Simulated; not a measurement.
# SiTe2 monolayer (1T): optical mode 1 Eg to Bg single part against strain, fitted and tested on a withheld row

System: SiTe2 monolayer (1T), 1 Si and 2 Te in the cell. From the study “SiTe2 monolayer (1T) under uniaxial strain along the armchair direction, normal to a, with the width clamped”.

Method: DFT PBEsol, scalar-relativistic, plane waves, PAW; PAW set soft_1. Settings shared by all rows: cutoff 420 eV, 15×15×1 k-mesh. The width is clamped, so the contraction across the strain that a free sheet shows is left out. These are harmonic frequencies at zero temperature: anharmonic shifts, linewidths and thermal expansion are left out. Spin-orbit coupling is left out, which can matter for the heavy elements here. The starting cell was built on a prototype and not taken from a measurement. The PAW files were made for PBE; the program adapts parts of them to the functional of the run, but their partial waves stay those of PBE, an approximation that was not tested in this session. Only the zone centre was solved, so an instability at another wavevector cannot show here.

Optical modes are counted from below at rest and tracked from member to member by their patterns, and modes that stay within 0.3 cm⁻¹ of each other stand once; the cell is clamped and the atoms are relaxed; all runs use 15×15×1 k points and Methfessel-Paxton smearing of 0.2 eV.

The table, with one value held back:

```csv
strain (%),optical mode 1 Eg to Bg single part (cm⁻¹)
-3,84.58
-2,84.05
-1,83.38
0,82.48
1,81.31
2,?
3,76.73
4,72.78
5,68.87
```

Q: What optical mode 1 Eg to Bg single part should the row at strain = 2 % hold? Fit a suitable law to the other rows.

**Law.** A mode that keeps its pattern shifts smoothly with strain, linearly at first; a cubic holds the slope and its change. In symbols, ω = c0 + c1 x + c2 x² + c3 x³, x in %, with optical mode 1 Eg to Bg single part in cm⁻¹.

**Fit.** Least squares on 8 rows gives c0 = 82.5269, c1 = -1.1347, c2 = -0.21934 and c3 = -0.021192.

```csv
strain (%),computed,fit,computed − fit
-3,84.58,84.529,0.051
-2,84.05,84.088,-0.038
-1,83.38,83.463,-0.083
0,82.48,82.527,-0.047
1,81.31,81.152,0.158
3,76.73,76.577,0.153
4,72.78,73.122,-0.342
5,68.87,68.721,0.149
```

At zero strain the mode shifts by -1.13 cm⁻¹, or -1.37 %, for each percent of strain.

**Prediction.** At strain = 2 % the law predicts 79.211 cm⁻¹. The computed value is 79.56 cm⁻¹, 0.349 above the prediction (0.4 % of it). The row lies between fitted rows, so this is an interpolation. The miss is 2.2 times the rms residual of the fit, 0.159.

Wall times in the study that this comes from, which may hold more runs than are used here (PBEsol, SiTe2, 3 atoms, k-mesh 15×15×1, cutoff 420 eV), all on 8 threads of Arm Neoverse V2, shared host:

| run | runs | wall time |
| --- | --- | --- |
| cell relaxation | 2 | 8.5 to 12 s each |
| DFPT phonons | 9 | 41 to 68 s each |
| relaxation of atoms | 8 | 16 to 21 s each |

[Logs are printed without paths, hosts, clocks, repeated set-up lines and the standing remarks that a program may print on its own settings, such as how far it seeks lower states.]

[Hosts, paths, dates, database ids (printed as entryN), source tags and the programs' standing remarks are cut or masked in the printed files.]
